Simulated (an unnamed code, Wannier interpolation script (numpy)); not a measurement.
# Spin Hall response of honeycomb sheet of Pb, part 2 of 2

Wanted: a Wannier model of honeycomb sheet of Pb with spin–orbit coupling and its spin Hall conductivity.

unnamed code; PBE, plane waves, spinors with spin–orbit coupling; Wannier interpolation.

So far. Step 4 (SCF on spinors): The run, held to time reversal, converged; its Fermi energy lies at -1.02 eV on this program's zero. Step 5 (Topological invariants): The Z₂ index is 0: no edge states are protected by time reversal.

## 8. A variant

Level of this step: Wannier interpolation of PBE plane-wave DFT on spinors with spin-orbit coupling, PAW potentials; rigid bands, intrinsic parts (Wannier interpolation script (numpy)).

One choice of the model is changed to see whether the results hang on it: another start of the spread descent.

berry.in

```
seed = w
model = projections
fermi_energy = -1.03388
temperature = 300
threads = 4
meshes = 39 39 1  81 81 1
reduce_mesh = true
outer_window = -11.03 8.68
frozen_window = -11.03 2.20
subspace_iterations = 15
spread_steps = 150
broadening = 0.05
start = sp3
bands_file = bands.tsv
path = 0 0 0  0.5 0 -0  0.33333333 0.33333333 -0  0 0 0
check_window = 1.74
```

Launch:

```bash
$ python berry.py berry.in
```

The program printed:

```text
Wannier interpolation of Berry-phase quantities

 bands 62, functions 16, k-points 9 (3 3 1), neighbours 8
 states in the outer window: 38 to 40; frozen: 10 to 14
 subspace: Omega_I = 31.8900 A^2 after 15 iterations; least singular value of the projections 4.39e-01; spread descent 45 steps; share on the trial orbitals 0.9832
 total spread 37.5945 A^2
   n      centre (A)                     spread (A^2)
   1    0.0005    2.8650    6.7210     2.5623
   2    0.0005    2.8650    6.7210     2.5623
   3    2.4811    1.4324    6.9789     2.5626
   4    2.4811    1.4324    6.9789     2.5626
   5   -0.6732    3.2539    7.5940     2.2783
   6   -0.6732    3.2539    7.5940     2.2783
[...]
sums are averaged over 24 operations of the point group (12 with time reversal)

 bands on the path within 1.74 eV of the Fermi level: miss against the run's own, r.m.s. 59.5 meV, largest 231 meV (516 levels)
 model ready after 0 s

 anomalous Hall conductivity at the Fermi level (S/cm)
   mesh            T = 0: yz          zx          xy    |  T: yz          zx          xy       seconds   points summed
   39   39    1          0.0         0.0         0.0  |         0.0         0.0         0.0       0.3      1521
   81   81    1          0.0         0.0         0.0  |         0.0         0.0         0.0       0.2       675
 mesh 39 39 1: spin Hall z:xy x:yz y:zx     479.7      10.9      33.8; orbital    -104.3     170.3      80.4; Nernst   0.000   0.000   0.000
 mesh 81 81 1: spin Hall z:xy x:yz y:zx     471.2      11.0      35.4; orbital    -106.3     170.5      80.1; Nernst   0.000   0.000   0.000
 largest part removed by the averaging on the shifted mesh 39 39 1 (noise of model and mesh): ahc 0, shc 7, ohc 18

 at the Fermi level, T = 300 K: states below 8.000, density of states 0.000 /eV a cell
[...]
plasma energies xx yy zz (eV):    0.007    0.007    0.000
[...]
spin Hall conductivity ((hbar/e) S/cm); rows current, columns field
   x        -1.1        0.0        0.0
             0.0        1.1       11.0
             0.0      -35.4        0.0
   y         0.0        1.1      -11.0
             1.1        0.0        0.0
            35.4        0.0        0.0
   z         0.0      471.2        0.0
          -471.2        0.0        0.0
             0.0        0.0        0.0
 orbital (atom-centred) Hall conductivity ((hbar/e) S/cm); rows current, columns field
   x       137.8        0.0        0.0
             0.0     -137.8      170.5
             0.0      -80.1        0.0
   y         0.0     -137.8     -170.5
          -137.8        0.0        0.0
            80.1        0.0        0.0
   z         0.0     -106.3        0.0
           106.3        0.0        0.0
             0.0        0.0        0.0
[...]
done after 1 s
```

It took 1.1 s on 4 threads of Arm Neoverse V2, shared host; peak memory 0.09 GiB; 2.2 s of CPU time.

Numbers from this step:

| Quantity | Value |
| --- | --- |
| gauge-invariant spread | 31.89 Å² |
| miss along the path near the Fermi energy, r.m.s. | 0.05954 eV |
| miss along the path near the Fermi energy, largest | 0.2306 eV |
| total spread | 37.59 Å² |

The miss along the path goes from 59 to 60 meV r.m.s. That is beyond the limits, so its sums don't count.

## 9. Another try

One choice of the model is changed to see whether the results hang on it: neither subspace iterations nor spread descent (projections alone).

berry.in, as its differences from that of step 8:

```diff
@@ -9,6 +9,6 @@
 frozen_window = -11.03 2.20
-subspace_iterations = 15
-spread_steps = 150
+start = atomic
 broadening = 0.05
-start = sp3
+spread_steps = 0
+subspace_iterations = 0
 bands_file = bands.tsv
```

Launch:

```bash
$ python berry.py berry.in
```

The program printed:

```text
Wannier interpolation of Berry-phase quantities

 bands 62, functions 16, k-points 9 (3 3 1), neighbours 8
 states in the outer window: 38 to 40; frozen: 10 to 14
 subspace: Omega_I = 32.8156 A^2 [...]; least singular value of the projections 4.45e-01; [...]; share on the trial orbitals 0.9902
 total spread 47.3726 A^2
   n      centre (A)                     spread (A^2)
   1    0.0000    2.8652    7.2462     1.9603
   2    0.0000    2.8652    7.2462     1.9603
   3    2.4814    1.4326    6.4538     1.9603
   4    2.4814    1.4326    6.4538     1.9603
   5    0.0000    2.8652    7.5831     3.3467
   6    0.0000    2.8652    7.5831     3.3467
[...]
sums are averaged over 24 operations of the point group (12 with time reversal)

 bands on the path within 1.74 eV of the Fermi level: miss against the run's own, r.m.s. 52.8 meV, largest 210 meV (520 levels)
 model ready after 0 s

 anomalous Hall conductivity at the Fermi level (S/cm)
   mesh            T = 0: yz          zx          xy    |  T: yz          zx          xy       seconds   points summed
   39   39    1          0.0         0.0         0.0  |         0.0         0.0         0.0       0.3      1521
   81   81    1          0.0         0.0         0.0  |         0.0         0.0         0.0       0.2       675
 mesh 39 39 1: spin Hall z:xy x:yz y:zx     480.2      13.6      41.8; orbital    -112.5     164.6     107.9; Nernst   0.000   0.000   0.000
 mesh 81 81 1: spin Hall z:xy x:yz y:zx     487.4      12.7      45.8; orbital     -96.3     165.0     107.0; Nernst   0.000   0.000   0.000
 largest part removed by the averaging on the shifted mesh 39 39 1 (noise of model and mesh): ahc 0, shc 5, ohc 42

 at the Fermi level, T = 300 K: states below 8.000, density of states 0.000 /eV a cell
[...]
plasma energies xx yy zz (eV):    0.007    0.007    0.000
[...]
spin Hall conductivity ((hbar/e) S/cm); rows current, columns field
   x        -7.4        0.0        0.0
             0.0        7.4       12.7
             0.0      -45.8        0.0
   y         0.0        7.4      -12.7
             7.4        0.0        0.0
            45.8        0.0        0.0
   z         0.0      487.4        0.0
          -487.4        0.0        0.0
             0.0        0.0        0.0
 orbital (atom-centred) Hall conductivity ((hbar/e) S/cm); rows current, columns field
   x       151.8        0.0        0.0
             0.0     -151.8      165.0
             0.0     -107.0        0.0
   y         0.0     -151.8     -165.0
          -151.8        0.0        0.0
           107.0        0.0        0.0
   z         0.0      -96.3        0.0
            96.3        0.0        0.0
             0.0        0.0        0.0
[...]
done after 1 s
```

Run time: 0.91 s. Hardware: 4 threads; peak memory 0.09 GiB; 2 s of CPU time.

Read from the output:

```
gauge-invariant spread                             : 32.82 Å²
miss along the path near the Fermi energy, r.m.s.  : 0.05280 eV
miss along the path near the Fermi energy, largest : 0.2096 eV
total spread                                       : 47.37 Å²
```

The miss along the path goes from 59 to 53 meV r.m.s. That is beyond the limits, so its sums don't count.

## 10. Summary of results

| Property | Result |
| --- | --- |
| Hall conductivities | none obtained |

**Reading.** No Hall value is taken from this chain: the model missed its limits, as told above.

[Logs and program files are shortened in this print: banners, set-up blocks, solver, clock and traceback lines can be left out without a mark of their own.]

[Logs are printed without paths, hosts, clocks, repeated set-up lines and the standing remarks that a program may print on its own settings, such as how far it seeks lower states.]

[Hosts, paths, dates, database ids (printed as entryN), source tags and the programs' standing remarks are cut or masked in the printed files.]

[Where a cell is said to come from a database of computed structures, the database is the Materials Project.]

[Lattice constants of own cells that a recipe calls measured were typed without a cited source.]
